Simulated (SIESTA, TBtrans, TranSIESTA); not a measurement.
**CN in line between two Au chains: electron transport**

Aim: how much does the transmission of CN in line between two Au chains hang on the level of theory, and what does each level cost? The current runs along the third cell vector; the first and last atoms are layers of the leads.

Main program and level: SIESTA 5.4.2, TranSIESTA 5.4.2 and TBtrans 5.4.2; PBE, numerical atomic orbitals (DZP), PseudoDojo norm-conserving files converted to PSML; other levels are named step by step, in the first sound run; inputs show where later runs differ.

## Step 1: Set-up

The cell holds 12 atoms: 10 Au, 1 C and 1 N. Cell: a = 9.000 Å, b = 9.000 Å, c = 28.434 Å, α = 90.0°, β = 90.0°, γ = 90.0°. Regions: left electrode layer, 3 atoms (3 Au); scattering region, 6 atoms (4 Au, 1 C and 1 N); right electrode layer, 3 atoms (3 Au). Vacuum lies along a and b. The structure's axis is c.

As a file:

```xyz
12
Lattice="9.0000 0.0000 0.0000 0.0000 9.0000 0.0000 0.0000 0.0000 28.4341" Properties=species:S:1:pos:R:3
Au    4.5000    4.5000    1.3000
Au    4.5000    4.5000    3.9000
Au    4.5000    4.5000    6.5000
Au    4.5000    4.5000    9.1000
Au    4.5000    4.5000   11.7000
C     4.5000    4.5000   13.6391
N     4.5000    4.5000   14.8191
Au    4.5000    4.5000   16.7341
Au    4.5000    4.5000   19.3341
Au    4.5000    4.5000   21.9341
Au    4.5000    4.5000   24.5341
Au    4.5000    4.5000   27.1341
```

## Step 2: One principal layer of the lead

First the electrode alone: a periodic run of one principal layer, saved for the self-energies. Its Fermi level is the reference for all that follows.

The input, ELEC.fdf:

```
SystemLabel ELEC
NumberOfAtoms 3
NumberOfSpecies 3
%block ChemicalSpeciesLabel
  1 79 Au
  2 6 C
  3 7 N
%endblock ChemicalSpeciesLabel
LatticeConstant 1.0 Ang
%block LatticeVectors
  9.000000 0.000000 0.000000
  0.000000 9.000000 0.000000
  0.000000 0.000000 7.800000
%endblock LatticeVectors
AtomicCoordinatesFormat Ang
%block AtomicCoordinatesAndAtomicSpecies
  4.500000 4.500000 1.300000 1
  4.500000 4.500000 3.900000 1
  4.500000 4.500000 6.500000 1
%endblock AtomicCoordinatesAndAtomicSpecies
XC.Functional GGA
XC.Authors PBE
PAO.BasisSize DZP
PAO.EnergyShift 0.01 Ry
PAO.SplitNorm 0.15
Mesh.Cutoff 300 Ry
ElectronicTemperature 300 K
Spin non-polarized
MaxSCFIterations 200
SCF.MustConverge true
SCF.DM.Tolerance 0.0001
SCF.H.Tolerance 0.001 eV
SCF.Mixer.Method Pulay
SCF.Mixer.Weight 0.1
SCF.Mixer.History 10
WriteMullikenPop 1
%block kgrid.MonkhorstPack
  1 0 0 0.0
  0 1 0 0.0
  0 0 40 0.0
%endblock kgrid.MonkhorstPack
Diag.ParallelOverK true
TS.HS.Save true
```

Command:

```
> OMP_NUM_THREADS=1 mpirun -n 2 siesta ELEC.fdf > dzp.lead.out
```

Output:

```text
[set-up: chosen lines alone; mixer, timer, moment and ruler lines and repeats of a warning are left out throughout]
                           *  WELCOME TO SIESTA  *
reinit: Reading from file ELEC.fdf
reinit: System Label: ELEC
Semicore shell(s) with  8 electrons included in the valence for Au
%block PAO.Basis                 # Define Basis set
# WARNING: This information might be incomplete!
Au                    5                    # Species label, number of l-shells
 n=5   0   1                         # n, l, Nzeta
   2.437
   1.000
 n=6   0   2                         # n, l, Nzeta
   6.130      4.444
   1.000      1.000
 n=5   1   1                         # n, l, Nzeta
   2.867
   1.000
 n=6   1   1                         # n, l, Nzeta
   6.130
   1.000
 n=5   2   2                         # n, l, Nzeta
   4.668      3.122
   1.000      1.000
C                     2                    # Species label, number of l-shells
 n=2   0   2                         # n, l, Nzeta
   4.484      3.048
   1.000      1.000
 n=2   1   2 P   1                   # n, l, Nzeta, Polarization, NzetaPol
   5.436      3.692
   1.000      1.000
N                     2                    # Species label, number of l-shells
 n=2   0   2                         # n, l, Nzeta
   3.944      2.617
   1.000      1.000
 n=2   1   2 P   1                   # n, l, Nzeta, Polarization, NzetaPol
   4.781      3.167
   1.000      1.000
%endblock PAO.Basis
siesta: System type = chain
initatomlists: Number of atoms, orbitals, and projectors:      3    57    75
redata: Spin configuration                          = none
redata: Mesh Cutoff                                 =   300.0000 Ry
redata: Max. number of SCF Iter                     =      200
Total number of electrons:    57.000000
siesta: k-grid: Number of k-points = 21
Attempting to read DM from file... Failed...
InitMesh: MESH = 96 x 96 x 90 = 829440
InitMesh: Mesh cutoff (required, used) =   300.000   314.456 Ry
[...]
iscf     Eharris(eV)        E_KS(eV)     FreeEng(eV)     dDmax    Ef(eV) dHmax(eV)
   scf:    1   -12036.651964   -12069.793322   -12069.800829  2.848698 -1.172447 18.650198
   scf:    2   -12085.591232   -12078.174065   -12078.185500  0.502005 -2.370874 13.210020
   scf:    3   -12088.149033   -12086.633896   -12086.642523  1.531197 -5.346109  0.903008
   scf:    4   -12086.679911   -12086.687091   -12086.702963  0.134596 -5.117429  0.356707
   scf:    5   -12086.693511   -12086.691547   -12086.706920  0.034864 -5.230341  0.045730
   scf:    6   -12086.691497   -12086.691522   -12086.706924  0.000491 -5.233473  0.051174
   scf:    7   -12086.691103   -12086.691398   -12086.707091  0.008852 -5.222882  0.012846
   scf:    8   -12086.691464   -12086.691432   -12086.707098  0.001050 -5.224969  0.005352
mix: Pulay -- inversion failed, > SVD [rank/size] 4 / 7
   scf:    9   -12086.691456   -12086.691444   -12086.707100  0.000310 -5.225494  0.002673
   scf:   10   -12086.691446   -12086.691445   -12086.707100  0.000037 -5.225559  0.002410
   scf:   11   -12086.691448   -12086.691447   -12086.707100  0.000043 -5.225630  0.002093
   scf:   12   -12086.691455   -12086.691451   -12086.707100  0.000134 -5.225811  0.001113
   scf:   13   -12086.691459   -12086.691455   -12086.707100  0.000148 -5.226106  0.000018
   scf:   14   -12086.691455   -12086.691455   -12086.707100  0.000002 -5.226103  0.000007
SCF Convergence by DM+H criterion
max |DM_out - DM_in|         :     0.0000015187
max |H_out - H_in|      (eV) :     0.0000069674
SCF cycle converged after 14 iterations
[...]
siesta: E_KS(eV) =           -12086.6915
[...]
Max    0.000000    constrained
[...]
siesta: Final energy (eV):
siesta:  Band Struct. =   -1935.835544
siesta:       Kinetic =    3495.393377
siesta:       Hartree =    8542.808916
siesta:         Edftu =       0.000000
siesta:       Eso     =       0.000000
siesta:    Ext. field =       0.000000
siesta:         Exch. =   -2005.524824
siesta:         Corr. =    -120.420155
siesta:     Bulk bias =       0.000000
siesta:   Exch.-corr. =   -2125.944979
siesta:  Ion-electron =  -20992.085600
siesta:       Ion-ion =   -1006.863170
siesta:       Ekinion =       0.000000
siesta: D3 dispersion =       0.000000
siesta:         Total =  -12086.691455
siesta:         Fermi =      -5.226103
[...]
WARNING: BASIS_ENTHALPY and BASIS_HARRIS_ENTHALPY files are deprecated. They will be removed in future releases.
[...]
Mulliken Atomic Populations:
Atom #   charge [q] valence [e]  Species
     1     0.000000   19.000000  Au
     2     0.000000   19.000000  Au
     3    -0.000000   19.000000  Au
--------------------
 Total     0.000000
[...]
Job completed
Job completed
```

Elapsed: 6.2 s, on 2 MPI ranks of Arm Neoverse V2, shared host; peak memory 0.44 GiB.

This step gave:

* free energy: -12086.7071 eV
* Fermi energy: -5.226 eV
* orbitals: 57
* largest coupling past the next principal layer: 0 eV

SIESTA lists orbital radii in bohr. The longest on the lead's atoms, 6.13 bohr, is 3.24 Å, so two such orbitals overlap up to 6.49 Å; the nearest atoms of layers two apart are 10.40 Å apart. The projectors of the pseudopotentials let the Hamiltonian reach a little farther than the overlap.

The open system couples each principal layer to its neighbours alone. The stored Hamiltonian has no element past the next layer.

## Step 3: Self-consistent junction, 0 V, case PBE, DZP

This step: PBE, numerical atomic orbitals (DZP), PseudoDojo norm-conserving files converted to PSML; open system by non-equilibrium Green functions (TranSIESTA 5.4.2).

Now the junction itself. A periodic cycle gives a start, then the density is found from Green functions with open boundaries, summed on a complex contour that starts below the deepest valence shell.

The input, DEV.fdf:

```
SystemLabel DEV
NumberOfAtoms 12
NumberOfSpecies 3
%block ChemicalSpeciesLabel
  1 79 Au
  2 6 C
  3 7 N
%endblock ChemicalSpeciesLabel
LatticeConstant 1.0 Ang
%block LatticeVectors
  9.000000 0.000000 0.000000
  0.000000 9.000000 0.000000
  0.000000 0.000000 28.434100
%endblock LatticeVectors
AtomicCoordinatesFormat Ang
%block AtomicCoordinatesAndAtomicSpecies
  4.500000 4.500000 1.300000 1
  4.500000 4.500000 3.900000 1
  4.500000 4.500000 6.500000 1
  4.500000 4.500000 9.100000 1
  4.500000 4.500000 11.700000 1
  4.500000 4.500000 13.639100 2
  4.500000 4.500000 14.819100 3
  4.500000 4.500000 16.734100 1
  4.500000 4.500000 19.334100 1
  4.500000 4.500000 21.934100 1
  4.500000 4.500000 24.534100 1
  4.500000 4.500000 27.134100 1
%endblock AtomicCoordinatesAndAtomicSpecies
XC.Functional GGA
XC.Authors PBE
PAO.BasisSize DZP
PAO.EnergyShift 0.01 Ry
PAO.SplitNorm 0.15
Mesh.Cutoff 300 Ry
ElectronicTemperature 300 K
Spin non-polarized
MaxSCFIterations 200
SCF.MustConverge true
SCF.DM.Tolerance 0.002
SCF.H.Tolerance 0.03 eV
TS.SCF.DM.Tolerance 0.0001
TS.SCF.H.Tolerance 2.205e-04 Ry
SCF.Mixer.Method Pulay
SCF.Mixer.Weight 0.1
SCF.Mixer.History 10
WriteMullikenPop 1
%block kgrid.MonkhorstPack
  1 0 0 0.0
  0 1 0 0.0
  0 0 6 0.0
%endblock kgrid.MonkhorstPack
%block TS.Elecs
  Left
  Right
%endblock TS.Elecs
%block TS.Elec.Left
  HS ELEC.TSHS
  chemical-potential Left
  semi-inf-direction -A3
  electrode-position 1
  bulk true
  Eta 0.0001 eV
  Out-of-core true
  tbt.Out-of-core false
%endblock TS.Elec.Left
%block TS.Elec.Right
  HS ELEC.TSHS
  chemical-potential Right
  semi-inf-direction +A3
  electrode-position end -1
  bulk true
  Eta 0.0001 eV
  Out-of-core true
  tbt.Out-of-core false
%endblock TS.Elec.Right
%block TS.ChemPots
  Left
  Right
%endblock TS.ChemPots
%block TS.ChemPot.Left
  mu V/2
  contour.eq
    begin
      C-Left
      T-Left
    end
%endblock TS.ChemPot.Left
%block TS.Contour.C-Left
  part circle
  from -130.0 eV + V/2 to -10 kT + V/2
  points 40
  method g-legendre
%endblock TS.Contour.C-Left
%block TS.Contour.T-Left
  part tail
  from prev to inf
  points 10
  method g-fermi
%endblock TS.Contour.T-Left
%block TS.ChemPot.Right
  mu -V/2
  contour.eq
    begin
      C-Right
      T-Right
    end
%endblock TS.ChemPot.Right
%block TS.Contour.C-Right
  part circle
  from -130.0 eV - V/2 to -10 kT - V/2
  points 40
  method g-legendre
%endblock TS.Contour.C-Right
%block TS.Contour.T-Right
  part tail
  from prev to inf
  points 10
  method g-fermi
%endblock TS.Contour.T-Right
TS.Elecs.Neglect.Principal true
TS.Contours.Eq.Pole 2.5 eV
%block TS.Contours.nEq
  neq
%endblock TS.Contours.nEq
%block TS.Contour.nEq.neq
  part line
  from -|V|/2 - 5 kT to |V|/2 + 5 kT
  delta 0.02 eV
  method mid-rule
%endblock TS.Contour.nEq.neq
SaveElectrostaticPotential true
DM.UseSaveDM true
SolutionMethod transiesta
TS.Voltage 0 eV
TS.SCF.dQ.Converge false
TS.Contours.nEq.Eta 0.005 eV
```

Command:

```
> OMP_NUM_THREADS=1 mpirun -n 2 siesta DEV.fdf > dzp.scf0.out
```

Output:

```text
[set-up: chosen lines alone; mixer, timer, moment and ruler lines and repeats of a warning are left out throughout]
                           *  WELCOME TO SIESTA  *
reinit: Reading from file DEV.fdf
reinit: System Label: DEV
Semicore shell(s) with  8 electrons included in the valence for Au
# WARNING: This information might be incomplete!
siesta: System type = chain
initatomlists: Number of atoms, orbitals, and projectors:     12   216   266
redata: Spin configuration                          = none
redata: Mesh Cutoff                                 =   300.0000 Ry
redata: Max. number of SCF Iter                     =      200
Total number of electrons:   199.000000
siesta: k-grid: Number of k-points = 4
ts: Voltage                                         =    0.0000 Volts
ts: Electronic temperature                          =  300.000000 K
ts: Solution method                                 =    BTD
ts:           >> Electrodes <<
ts: >> Left
ts:   Semi-infinite direction for electrode         = negative wrt. E3
ts:   Chemical shift                                =    0.000000 eV
ts:   Electronic temperature                        =  300.000000 K
ts:   Bulk H, S in electrode region                 =    T
ts: >> Right
ts:   Semi-infinite direction for electrode         = positive wrt. E3
ts:   Chemical shift                                =    0.000000 eV
ts:   Electronic temperature                        =  300.000000 K
ts:   Bulk H, S in electrode region                 =    T
ts:            >> Residual contour <<
ts:    Number of poles                              =   16
ts:          >> Equilibrium contour <<
 Left principal cell is perfect!
 Right principal cell is perfect!
Attempting to read DM, EDM from TSDE file... Failed...
Attempting to read DM from file... Failed...
transiesta: Initialization run using siesta
InitMesh: MESH = 96 x 96 x 300 = 2764800
InitMesh: Mesh cutoff (required, used) =   300.000   307.656 Ry
[...]
iscf     Eharris(eV)        E_KS(eV)     FreeEng(eV)     dDmax    Ef(eV) dHmax(eV)
   scf:    1   -40451.738631   -40640.487611   -40640.518557  2.898239 -1.339510 28.005470
   scf:    2   -40677.682977   -40686.826561   -40686.882412  0.689652 -1.997657 40.127001
   scf:    3   -40704.739798   -40707.033393   -40707.083695  0.312036 -2.683817 20.611501
   scf:    4   -40635.831053   -40695.836337   -40695.894518  0.593123 -3.146734 33.556387
   scf:    5   -40742.272444   -40726.514868   -40726.576716  0.943048 -4.567335 15.661031
   scf:    6   -40734.621076   -40731.205545   -40731.270477  0.228541 -4.944242  7.928558
   scf:    7   -40733.190393   -40732.864673   -40732.907208  0.333973 -5.179696  5.455314
   scf:    8   -40733.624401   -40733.567182   -40733.625524  0.179925 -5.310432  1.977889
   scf:    9   -40733.809268   -40733.763175   -40733.822832  0.076533 -5.329573  0.524003
   scf:   10   -40733.604915   -40733.729285   -40733.779228  0.112864 -5.343778  1.111375
   scf:   11   -40733.724793   -40733.769451   -40733.828657  0.082260 -5.344100  0.578246
   scf:   12   -40733.770038   -40733.784089   -40733.840948  0.044074 -5.351397  0.367443
   scf:   13   -40733.749145   -40733.778398   -40733.839055  0.039088 -5.359256  0.406581
   scf:   14   -40733.789443   -40733.785708   -40733.845758  0.011623 -5.361892  0.160894
   scf:   15   -40733.788840   -40733.788034   -40733.847091  0.010376 -5.365913  0.035226
   scf:   16   -40733.787423   -40733.787859   -40733.847214  0.003658 -5.369007  0.040036
   scf:   17   -40733.788033   -40733.787966   -40733.847280  0.001647 -5.371187  0.007637
SCF Convergence by DM+H criterion
max |DM_out - DM_in|         :     0.0016473273
max |H_out - H_in|      (eV) :     0.0076365020
SCF cycle converged after 17 iterations
[...]
*  WELCOME TO TRANSIESTA  *
[...]
transiesta: Charge distribution, target =    199.00000
Total charge                  [Q]  :    199.00000
Device                        [D]  :     84.64071
Left                          [E1] :    56.51739
Left                 / device [C1] :     0.43168
Right                         [E2] :    56.52185
Right                / device [C2] :     0.42715
Other                         [O]  :      0.46122
Excess charge                [dQ]  : -2.84217E-14
ts-q:         D        E1        C1        E2        C2         dQ
ts-q:    84.589    56.517     0.448    56.522     0.446 -0.173E-01
[...]
iscf     Eharris(eV)        E_KS(eV)     FreeEng(eV)     dDmax    Ef(eV) dHmax(eV)
ts-scf:    1   -48128.669961   -48128.091003   -48128.091003  0.095436 -5.371187  0.257900
ts-q:    84.656    56.517     0.444    56.522     0.441  0.409E-01
ts-scf:    2   -48128.616006   -48128.356615   -48128.356615  0.032100 -5.371187  0.245578
ts-q:    84.629    56.517     0.444    56.522     0.441  0.146E-01
ts-scf:    3   -48127.987831   -48128.173506   -48128.173506  0.015570 -5.371187  0.099742
ts-q:    84.631    56.517     0.442    56.522     0.438  0.120E-01
ts-scf:    4   -48127.983292   -48128.078617   -48128.078617  0.004372 -5.371187  0.065684
ts-q:    84.631    56.517     0.441    56.522     0.437  0.992E-02
ts-scf:    5   -48127.989578   -48128.034176   -48128.034176  0.002433 -5.371187  0.034530
ts-q:    84.630    56.517     0.440    56.522     0.436  0.753E-02
ts-scf:    6   -48127.911322   -48127.972825   -48127.972825  0.001379 -5.371187  0.011790
ts-q:    84.628    56.517     0.440    56.522     0.436  0.497E-02
ts-scf:    7   -48127.934318   -48127.953648   -48127.953648  0.001079 -5.371187  0.012221
ts-q:    84.635    56.517     0.440    56.522     0.436  0.113E-01
ts-scf:    8   -48128.028453   -48127.990946   -48127.990946  0.004221 -5.371187  0.037642
ts-q:    84.629    56.517     0.440    56.522     0.436  0.646E-02
ts-scf:    9   -48127.929014   -48127.960128   -48127.960128  0.002844 -5.371187  0.003110
ts-q:    84.630    56.517     0.440    56.522     0.436  0.670E-02
ts-scf:   10   -48127.963774   -48127.961945   -48127.961945  0.000114 -5.371187  0.000984
ts-q:    84.630    56.517     0.440    56.522     0.436  0.692E-02
ts-scf:   11   -48127.965063   -48127.963498   -48127.963498  0.000177 -5.371187  0.001516
ts-q:    84.630    56.517     0.440    56.522     0.436  0.679E-02
ts-scf:   12   -48127.962315   -48127.962910   -48127.962910  0.000133 -5.371187  0.000332
ts-q:    84.630    56.517     0.440    56.522     0.436  0.675E-02
ts-scf:   13   -48127.962554   -48127.962733   -48127.962733  0.000021 -5.371187  0.000039
SCF Convergence by DM+H criterion
max |DM_out - DM_in|         :     0.0000206944
max |H_out - H_in|      (eV) :     0.0000386372
     Q(TS) - Q(dev)          :     0.0067537205
SCF cycle converged after 13 iterations
[...]
siesta: E_KS(eV) =           -40734.2476
[...]
Max    1.271689    constrained
[...]
Max    1.271689    constrained
[...]
transiesta: Charge distribution, target =    199.00000
Total charge                  [Q]  :    199.00675
Device                        [D]  :     84.62971
Left                          [E1] :    56.51739
Left                 / device [C1] :     0.44025
Right                         [E2] :    56.52185
Right                / device [C2] :     0.43633
Other                         [O]  :      0.46122
Excess charge                [dQ]  :  6.75372E-03
[...]
siesta: Final energy (eV):
siesta:  Band Struct. =   -6612.641479
siesta:       Kinetic =   11939.854886
siesta:       Hartree =   29141.564223
siesta:         Edftu =       0.000000
siesta:       Eso     =       0.000000
siesta:    Ext. field =       0.000000
siesta:         Exch. =   -6812.425492
siesta:         Corr. =    -412.155043
siesta:     Bulk bias =       0.000000
siesta:   Exch.-corr. =   -7224.580535
siesta:  Ion-electron =  -71601.581205
siesta:       Ion-ion =   -2989.504921
siesta:       Ekinion =       0.000000
siesta: D3 dispersion =       0.000000
siesta:         Total =  -40734.247553
ts:         E-dN  =       0.000000
ts:     Band Stru =   -2734.674273
ts:       Kinetic =    4950.443343
ts:      Ion-elec =  -72005.884843
ts:         Total =  -48127.962733
siesta:         Fermi =      -5.371187
siesta: Atomic forces (eV/Ang):
siesta:      1    0.000000   -0.000000   -0.148873
siesta:      2    0.000000    0.000000    0.127042
siesta:      3   -0.000000   -0.000000   -0.036736
siesta:      4   -0.000000    0.000000   -0.224661
siesta:      5   -0.000000   -0.000000    0.186262
siesta:      6   -0.000000   -0.000000   -1.271689
siesta:      7    0.000000   -0.000000    0.140077
siesta:      8    0.000000    0.000000    1.138691
siesta:      9   -0.000000   -0.000000    0.088617
siesta:     10    0.000000    0.000000    0.020645
siesta:     11    0.000000   -0.000000   -0.159595
siesta:     12   -0.000000   -0.000000    0.154149
siesta: ----------------------------------------
siesta:    Tot    0.000000    0.000000    0.013930
[...]
WARNING: BASIS_ENTHALPY and BASIS_HARRIS_ENTHALPY files are deprecated. They will be removed in future releases.
[...]
Mulliken Atomic Populations:
Atom #   charge [q] valence [e]  Species
     1     0.008527   18.991473  Au
     2    -0.026199   19.026199  Au
     3     0.049544   18.950456  Au
     4    -0.068386   19.068386  Au
     5     0.135309   18.864691  Au
     6    -0.440817    4.440817  C
     7     0.161276    4.838724  N
     8     0.218078   18.781922  Au
     9    -0.073465   19.073465  Au
    10     0.048131   18.951869  Au
    11    -0.021368   19.021368  Au
    12     0.002615   18.997385  Au
--------------------
 Total    -0.006754
[...]
dhscf: Vacuum level (max, mean) =    0.309604    0.120605 eV
[...]
Job completed
Job completed
```

Run time: 31 s. Hardware: 2 MPI ranks; peak memory 0.7 GiB.

Numbers from this step:

```
orbitals                         : 216
excess charge of the open region : 0.00675 e
```

The open region is not held to a fixed charge; it ends 0.0067 electron over neutrality, which is small. The largest force on an atom between the electrode layers and over 3 Å from them is 1.3 eV/Å, so this geometry lies well off its minimum at this level.

(Continued in part 2 of 3.)

[Logs are printed without paths, hosts, clocks, repeated set-up lines and the standing remarks that a program may print on its own settings, such as how far it seeks lower states.]

[Hosts, paths, dates, database ids (printed as entryN), source tags and the programs' standing remarks are cut or masked in the printed files.]

[The hand estimate by Mott's formula is printed only where it lies within 25 % of the full integral.]
